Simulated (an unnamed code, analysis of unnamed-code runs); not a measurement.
## monolayer SnSe2 with V_Sn

We look for the structure, spin, formation energy and gap states of neutral V_Sn in monolayer SnSe2. Model: a cell of 27 host atoms with 1 Sn taken out.

Method: plane-wave PAW DFT, LDA; supercells relaxed in a periodic cell with vacuum, the primitive cell and the final single points with the Coulomb interaction cut along the normal, in the unnamed code.

### 1. Set-up

The cell holds 26 atoms: 8 Sn and 18 Se. Its edges and angles: a = 11.308 Å, b = 11.308 Å, c = 33.000 Å, α = 90.0°, β = 90.0°, γ = 120.0°. It derives from SnSe2 (SnSe2 monolayer (from P-3m1)), repeated 3×3×1. Vacuum lies along c. Nearest the centre at fractional (0.444, 0.556, 0.500): Se16 at 2.69 Å, Se17 at 2.69 Å, Se6 at 2.69 Å, Se25 at 2.69 Å, Se13 at 2.69 Å, Se14 at 2.69 Å, Sn15 at 3.77 Å, Sn4 at 3.77 Å.

Coordinates:

```xyz
26
Lattice="11.3079 0.0000 0.0000 -5.6540 9.7929 0.0000 0.0000 0.0000 33.0000" Properties=species:S:1:pos:R:3
Sn    0.0000    2.1762   16.5000
Se    0.0000    0.0000   18.0785
Se    1.8847    1.0881   14.9215
Sn   -1.8847    5.4405   16.5000
Se   -1.8847    3.2643   18.0785
Se    0.0000    4.3524   14.9215
Sn   -3.7693    8.7048   16.5000
Se   -3.7693    6.5286   18.0785
Se   -1.8847    7.6167   14.9215
Sn    3.7693    2.1762   16.5000
Se    3.7693    0.0000   18.0785
Se    5.6540    1.0881   14.9215
Se    1.8847    3.2643   18.0785
Se    3.7693    4.3524   14.9215
Sn    0.0000    8.7048   16.5000
Se    0.0000    6.5286   18.0785
Se    1.8847    7.6167   14.9215
Sn    7.5386    2.1762   16.5000
Se    7.5386    0.0000   18.0785
Se    9.4233    1.0881   14.9215
Sn    5.6540    5.4405   16.5000
Se    5.6540    3.2643   18.0785
Se    7.5386    4.3524   14.9215
Sn    3.7693    8.7048   16.5000
Se    3.7693    6.5286   18.0785
Se    5.6540    7.6167   14.9215
```

The cell's shortest repeat is 11.3 Å.

### 2. The perfect sheet

One layer is cut from the bulk crystal and relaxed, atoms and in-plane cell, with the Coulomb interaction cut along the normal so that the layer doesn't feel its images.

The input, cell/input.yaml:

```yaml
crystal:
  lattice:
    - [3.811, 0.0, 0.0]
    - [-1.9055, 3.300423, 0.0]
    - [0.0, 0.0, 27.055728]
  atoms:
    - { symbol: Sn, position: [0.3333333, 0.6666667, 0.5] }
    - { symbol: Se, position: [0.0, 0.0, 0.556471] }
    - { symbol: Se, position: [0.6666667, 0.3333333, 0.443529] }
  periodic: [true, true, false]
basis:
  ecutwfc: 420
  xc_grid: 2
hamiltonian:
  xc: lda
kpoints:
  mp_grid: { grid: [10, 10, 1] }
scf:
  occupations: { method: fermi_dirac, width: 0.02 }
  max_iter: 80
relax:
  f_tol: 0.005
  max_steps: 60
  cell: {}
output:
  forces: true
checkpoint:
  write: "../cell.run"
  compress: false
  write_wavefunctions: false
  write_every: 100000
```

The run is started by

```
> dft run input.yaml --threads 4 --pin off --max-ram 10362MiB --backend cpu --events-out ev --progress --plain --runs-dir out
```

Numbers of over 12 decimals in the logs are rounded to 6 here.

What it wrote:

```text
[... repeated set-up lines and file paths are left out, and long positions are rounded to six places ...]
Warning: crystal.periodic: the lattice vector that does not repeat stood 0.000° off the slab's normal, 27.056 Å along it as the deck builds it. [...]
crystal.periodic: the lattice vector that does not repeat stood 0.000° off the slab's normal, 27.056 Å along it as the deck builds it. [...]
Engine: dft, aarch64-unknown-linux-gnu
Pseudopotentials: kind: paw
Pseudopotential: Sn, paw, valence charge 14, recommended cutoff 420 eV (normal), Sn.paw
Pseudopotential: Se, paw, valence charge 16, recommended cutoff 420 eV (normal), Se.paw
Functional definition: SPW92
  exchange = slater_x
  correlation = pw_c
Crystal: 3 atoms, lattice volume = 376.224 Å³
Basis set: ecut = 420 eV, 7335 PW (Γ), exchange–correlation on 54×54×400 points (8 copies of the dense FFT grid, shifted against one another)
Bands: 28, of which v1, the nominal top of the filled ones, is band 23 counted from 1 (22 counted from 0)
Symmetry: 12 space group operations
Space group: P-3m1 (ITA 164), of the structure as read, at distance tolerance 7.2e-5 Å
k-points: 14 of 100
Non-local potential: Sn, projectors of the file, l = 0: 2, l = 1: 2, l = 2: 2, l = 3: 2
Non-local potential: Se, projectors of the file, l = 0: 2, l = 1: 2, l = 2: 3, l = 3: 1
PAW form: soft (Blöchl's): semilocal exchange-correlation on the pseudo side does not see the compensation charge
PAW frozen core: Sn, regenerated for the run's functional, and the local potential with it (the file was generated under x = pbe(κ = 0.804, μ = 0.219515), c = pbe(β = 0.066725))
PAW frozen core: Se, regenerated for the run's functional, and the local potential with it (the file was generated under x = pbe(κ = 0.804, μ = 0.219515), c = pbe(β = 0.066725))
PAW one-centre angular grid: Sn, 590 points (default); XC on 64 Gauss nodes
PAW one-centre angular grid: Se, 590 points (default); XC on 64 Gauss nodes
Initial density: superposition of atomic densities (neutral atoms: chi_scale 0, normalization atom), corrected by the library's trained network
Initial wavefunctions: pseudopotential atomic-orbital guess
Functional: x = slater, c = lda
SCF iter   1: F=—  HF=-16646.848548 eV  |F-HF|=—  |Δ(HF+E_count)|=         —  Δρ=2.65e-3  dr2=1.38e-2  ethr=1.77e-3  ⟨swp⟩=16.1  Hψ=2821  notcnv=0
preconditioner: auto → Resta (q_TF=auto, 1.922 Å⁻¹)  ε∞=1.6  [insulator: Δε(μ)=0.830 eV  Ē_g=9.861 eV  σ=0.020 eV  W_gap=1.00  n_scr=36 (ndim 8)  ℏωp=7.7 eV  f_vac=0.776  D(μ)=0.00/eV (n_scr^D=0)  ε∞_Penn≈1.6  vacuum switching on, ρ_ref=7.1e-3 e/Å³]
SCF iter   2: F=—  HF=-16646.843389 eV  |F-HF|=—  |Δ(HF+E_count)|=   5.16e-3  Δρ=1.10e-3  dr2=2.24e-3  ethr=3.01e-5  ⟨swp⟩=3.4  Hψ=876  notcnv=0  defer=13
[...]
relax step   2: F+E_penalty+E_count = -16646.75668053 eV  Δ(F+E_penalty+E_count) = +8.686e-2 eV  max|allowed force component| = 9.948e-1 eV/Å  Δτ_max = 0.1617 Å  P = -0.909 N/m  Ω = 363.723 Å³  energy of the carried Pulay correction = +7.868e-4 eV  fix = [c, alpha, beta]  (7 SCF iters, dr2 threshold 3.00e-7 eV, rejected (line search))
[...]
relax step   5: F+E_penalty+E_count = -16646.86506286 eV  Δ(F+E_penalty+E_count) = -2.312e-4 eV  max|allowed force component| = 1.432e-4 eV/Å  Δτ_max = 0.0001 Å  P = +0.002 N/m  Ω = 368.035 Å³  energy of the carried Pulay correction = +5.124e-4 eV  fix = [c, alpha, beta]  reactions: c +0.000 N/m  (4 SCF iters, dr2 threshold 3.30e-8 eV, accepted)
[...]
relax step   6: F+E_penalty+E_count = -16646.86458420 eV  Δ(F+E_penalty+E_count) = +4.787e-4 eV  max|allowed force component| = 1.863e-4 eV/Å  Δτ_max = 0.0000 Å  P = +0.000 N/m  Ω = 368.035 Å³  fix = [c, alpha, beta]  reactions: c +0.000 N/m  stress off target by 1.42e-4 N/m on what of the cell is left free  SCF on the basis re-selected at this cell (its energy is not comparable with the rows above)  (5 SCF iters)
basis re-selected at this cell: Δ(F+E_penalty+E_count) = +4.787e-4 eV, ΔP = -0.002 N/m vs the last step (what re-selecting the basis moved, of the pressure what is left beyond the Pulay correction that the steps carried, after the strain that the cell walked [...]
SCF converged after 5 iterations
Free energy (F): -16646.864584 eV
Harris-Foulkes:  -16646.864584 eV  (|F-HF|=1.49e-10)
Internal energy: -16646.864584 eV  (E = F + TS)
E sigma→0 (E₀):  -16646.864584 eV
Fermi energy:    -5.770659 eV
--- Per-component energies (eV) ---
  E_band       = -1513.344167
  E_kinetic    = 427.964143
  E_local      = -96978.110490  (includes V_loc(G=0)·N_el)
  E_nonlocal   = -1205.026369
  E_hartree    = 48235.847939
  E_xc         = -585.069146
  E_vxc        = -294.555936  (∫ρ·V_xc dr)
  E_paw        = -7653.389588  (= ΣΔE_a)
  E_vpaw       = 64.690495  (= ΣTr[D̂ρ^β])
  E_aug_tail   = -0.001243  (compensation charges beyond the density's cutoff)
  E_ewald      = 41106.060547
  E_core_change = 4.859623  (= ΣΔE_core)
  E_smearing   = -0.000000  (= −TS)
  E_closure    = -0.000000  (closes the sum)
  Σ components = -16646.864584   (vs F -16646.864584, Δ=0.00e0)
--- Forces (eV/Å), atoms counted from 1 ---
  atom   1  Sn     0.00000000     0.00000000     0.00000000
  atom   2  Se    -0.00000000     0.00000000     0.00018630
  atom   3  Se    -0.00000000    -0.00000000    -0.00018630
  max |Σ_I F_I| component: 9.25e-18 eV/Å
--- 2D stress c σ (N/m, compression-positive) ---
        0.000142      -0.000000       0.000000
       -0.000000       0.000142       0.000000
        0.000000       0.000000       0.000000
  P = ½ c Tr σ = 0.0001 N/m
--- Relaxed structure (5 steps of the walk, 4 accepted, 1 SCFs on fresh bases) ---
  F+E_penalty+E_count = -16646.86458420 eV   max|allowed force component| = 1.863e-4 eV/Å   (the final SCF, on the basis selected at the relaxed cell)
  cell:  # Å, volume = 368.0354 Å³
    - [3.769300, 0.0, 0]
    - [-1.884650, 3.264310, 0]
    - [0, 0, 29.911456]
  atoms:
    - { symbol: Sn, position: [0.333333, 0.666667, 0.452264] }
    - { symbol: Se, position: [4.919854519545048e-19, 0, 0.505037] }
    - { symbol: Se, position: [0.666667, 0.333333, 0.399490] }
```

It took 12 s on 4 threads of Arm Neoverse V2, shared host; peak memory 0.69 GiB.

The in-plane vectors went from 3.811 and 3.811 Å, as in the bulk, to 3.769 and 3.769 Å; the layer is 3.16 Å thick between its outer atoms.

### 3. Does the sheet stay flat and symmetric?

The defect-free supercell is relaxed from atoms displaced by 0.08 Å at random. A buckling or a charge-density wave of the sheet itself would otherwise be counted to the defect.

The input, pristine.relax/input.yaml:

```yaml
crystal:
  lattice:
    - [11.3079005204, 0.0, 0.0]
    - [-5.6539502602, 9.7929291142, 0.0]
    - [0.0, 0.0, 15.0]
  atoms:
    - { symbol: Sn, position: [0.1111111111, 0.2222222222, 0.5] }
    - { symbol: Se, position: [0.0, 0.0, 0.6052352226] }
    - { symbol: Se, position: [0.2222222222, 0.1111111111, 0.3947647774] }
    - { symbol: Sn, position: [0.1111111111, 0.5555555556, 0.5] }
[... 17 atom lines left out ...]
    - { symbol: Sn, position: [0.7777777778, 0.5555555556, 0.5] }
    - { symbol: Se, position: [0.6666666667, 0.3333333333, 0.6052352226] }
    - { symbol: Se, position: [0.8888888889, 0.4444444444, 0.3947647774] }
    - { symbol: Sn, position: [0.7777777778, 0.8888888889, 0.5] }
    - { symbol: Se, position: [0.6666666667, 0.6666666667, 0.6052352226] }
    - { symbol: Se, position: [0.8888888889, 0.7777777778, 0.3947647774] }
basis:
  ecutwfc: 420
  xc_grid: 2
hamiltonian:
  xc: lda
kpoints:
  mp_grid: { grid: [2, 2, 1] }
scf:
  occupations: { method: fermi_dirac, width: 0.01 }
  max_iter: 80
output:
  forces: true
relax:
  f_tol: 0.015
  max_steps: 100
  random_displacement: { amplitude: 0.08, seed: 2001 }
```

What it wrote:

```text
[...]
Crystal: 27 atoms, lattice volume = 1661.062 Å³
Basis set: ecut = 420 eV, 32409 PW (Γ), exchange–correlation on 160×160×216 points (8 copies of the dense FFT grid, shifted against one another)
Bands: 249, of which v1, the nominal top of the filled ones, is band 207 counted from 1 (206 counted from 0)
Symmetry: 1 space group operations
k-points: 4
[...]
SCF iter   1: F=—  HF=-149820.943110 eV  |F-HF|=—  |Δ(HF+E_count)|=         —  Δρ=3.78e-3  dr2=1.38e-1  ethr=1.77e-3  ⟨swp⟩=7.8  Hψ=4189  notcnv=0  defer=61
[...]
SCF iter   8: F=-149820.901100 eV  HF=-149820.901101 eV  |F-HF|=1.23e-6  |Δ(HF+E_count)|=   1.26e-6  Δρ=6.82e-6  dr2=2.10e-6  ethr=1.36e-9  ⟨swp⟩=4.0  Hψ=2916  notcnv=0
SCF 1 converged in 8 iterations: F = -149820.901100 eV  dr2 = 2.10e-6
[...]
- { symbol: Sn, position: [0.110309, 0.556299, 0.500220] }
    - { symbol: Se, position: [-0.000823, 0.334032, 0.605343] }
    - { symbol: Se, position: [0.221370, 0.445193, 0.394981] }
    - { symbol: Sn, position: [0.110330, 0.889640, 0.500171] }
    - { symbol: Se, position: [-0.000738, 0.667469, 0.605404] }
    - { symbol: Se, position: [0.221382, 0.778475, 0.394998] }
    - { symbol: Sn, position: [0.443656, 0.222988, 0.500137] }
    - { symbol: Se, position: [0.332562, 0.000761, 0.605310] }
    - { symbol: Se, position: [0.554762, 0.111875, 0.394969] }
    - { symbol: Sn, position: [0.443644, 0.556297, 0.500100] }
[...]
- { symbol: Sn, position: [0.443645, 0.889633, 0.500123] }
[...]
- { symbol: Sn, position: [0.776972, 0.222969, 0.500155] }
[...]
- { symbol: Sn, position: [0.776991, 0.556317, 0.500286] }
    - { symbol: Se, position: [0.665830, 0.334018, 0.605367] }
    - { symbol: Se, position: [0.888087, 0.445247, 0.395056] }
    - { symbol: Sn, position: [0.776984, 0.889639, 0.500158] }
    - { symbol: Se, position: [0.665808, 0.667430, 0.605352] }
    - { symbol: Se, position: [0.888087, 0.778476, 0.395039] }
[key lines of the parts left out:]
SCF converged after 6 iterations
Free energy (F): -149821.644921 eV
Fermi energy:    0.042547 eV
```

Wall time 2.1 min (4 threads); peak memory 6.4 GiB.

A first try of the k-points missed the dense mesh's energy by 167 meV an atom, so the mesh was refined. At a 2×2×1 Γ-centred mesh the symmetric supercell lies within 6 meV an atom of the primitive cell's dense mesh.

It returns to the energy of the symmetric cell, so the symmetric sheet is kept as the host.

### 4. Band edges against the vacuum level

With the interaction cut along the normal, the potential far from the sheet is the zero of energy, so band edges and defect states of different cells share one scale, as long as a cell has no dipole along the normal.

The input, host/input.yaml:

```yaml
crystal:
  lattice:
    - [3.7693001735, 0.0, 0.0]
    - [-1.8846500867, 3.2643097047, 0.0]
    - [0.0, 0.0, 33.0]
  atoms:
    - { symbol: Sn, position: [0.3333333333, 0.6666666667, 0.5] }
    - { symbol: Se, position: [0.0, 0.0, 0.5478341921] }
    - { symbol: Se, position: [0.6666666667, 0.3333333333, 0.4521658079] }
  periodic: [true, true, false]
basis:
  ecutwfc: 420
  xc_grid: 2
hamiltonian:
  xc: lda
kpoints:
  mp_grid: { grid: [6, 6, 1] }
  band_path: { path: [VBM, CBM], npoints: 1 }
scf:
  occupations: { method: fixed }
  max_iter: 80
output:
  forces: true
  eigenvalues: true
  write_potential: true
  volumetric_format: npy
```

What it wrote:

```text
[...]
Crystal: 3 atoms, lattice volume = 406.037 Å³
Basis set: ecut = 420 eV, 7995 PW (Γ), exchange–correlation on 54×54×450 points (8 copies of the dense FFT grid, shifted against one another)
Bands: 28, of which v1, the nominal top of the filled ones, is band 23 counted from 1 (22 counted from 0)
Symmetry: 12 space group operations
[...]
k-points: 7 of 36
[...]
SCF iter   1: F=—  HF=-16646.855568 eV  |F-HF|=—  |Δ(HF+E_count)|=         —  Δρ=2.49e-3  dr2=1.26e-2  ethr=1.77e-3  ⟨swp⟩=7.1  Hψ=873  notcnv=0  defer=20
[...]
SCF iter   7: F=-16646.849441 eV  HF=-16646.849441 eV  |F-HF|=7.01e-8  |Δ(HF+E_count)|=   1.38e-7  Δρ=1.51e-6  dr2=1.00e-8  ethr=2.17e-10  ⟨swp⟩=32.0  Hψ=2291  notcnv=0
SCF 1 converged in 7 iterations: F = -16646.849441 eV  dr2 = 1.00e-8
[...]
NSCF: frozen V_eff on 7 k-points
[...]
WARN: The input density's exchange-correlation potential varies sharply where the density is thin. Do not read a vacuum level from v_tot or v_xc, or from such a field of the output density. [...]
SCF converged after 7 iterations
Free energy (F): -16646.849441 eV
[...]
Internal energy: -16646.849441 eV  (E = F + TS)
E sigma→0 (E₀):  -16646.849441 eV
Fermi energy:    -6.126372 eV
[...]
--- Forces (eV/Å), atoms counted from 1 ---
  atom   1  Sn    -0.00000000     0.00000000     0.00000000
  atom   2  Se     0.00000000     0.00000000    -0.00999259
  atom   3  Se    -0.00000000    -0.00000000     0.00999259
  max |Σ_I F_I| component: 4.63e-18 eV/Å
--- Band table (eV; the first three rows and the last of 7) ---
[...]
[... further k-points left out ...]
  ° read free of the cell's end (the report's vacuum.weakly_bound_levels)
```

Elapsed: 6 s, on 4 threads; peak memory 0.66 GiB.

Reading the cycles: dr2 is the Hartree energy of the density residual (eV), the measure of convergence; HF is the Harris–Foulkes estimate of the energy, which meets the free energy F at convergence.

The band edges were searched for over the zone, on the density of this mesh. The valence top lies 6.11 eV and the conduction bottom 5.43 eV below the vacuum level: a gap of 0.68 eV.

[end of part 1 of 2]

[Logs are printed without paths, hosts, clocks, repeated set-up lines and the standing remarks that a program may print on its own settings, such as how far it seeks lower states.]

[Hosts, paths, dates, database ids (printed as entryN), source tags and the programs' standing remarks are cut or masked in the printed files.]

[Maps of the electrostatic potential energy from the unnamed code leave out the sawtooth potential of an applied field or a dipole correction, so their vacuum need not be flat.]
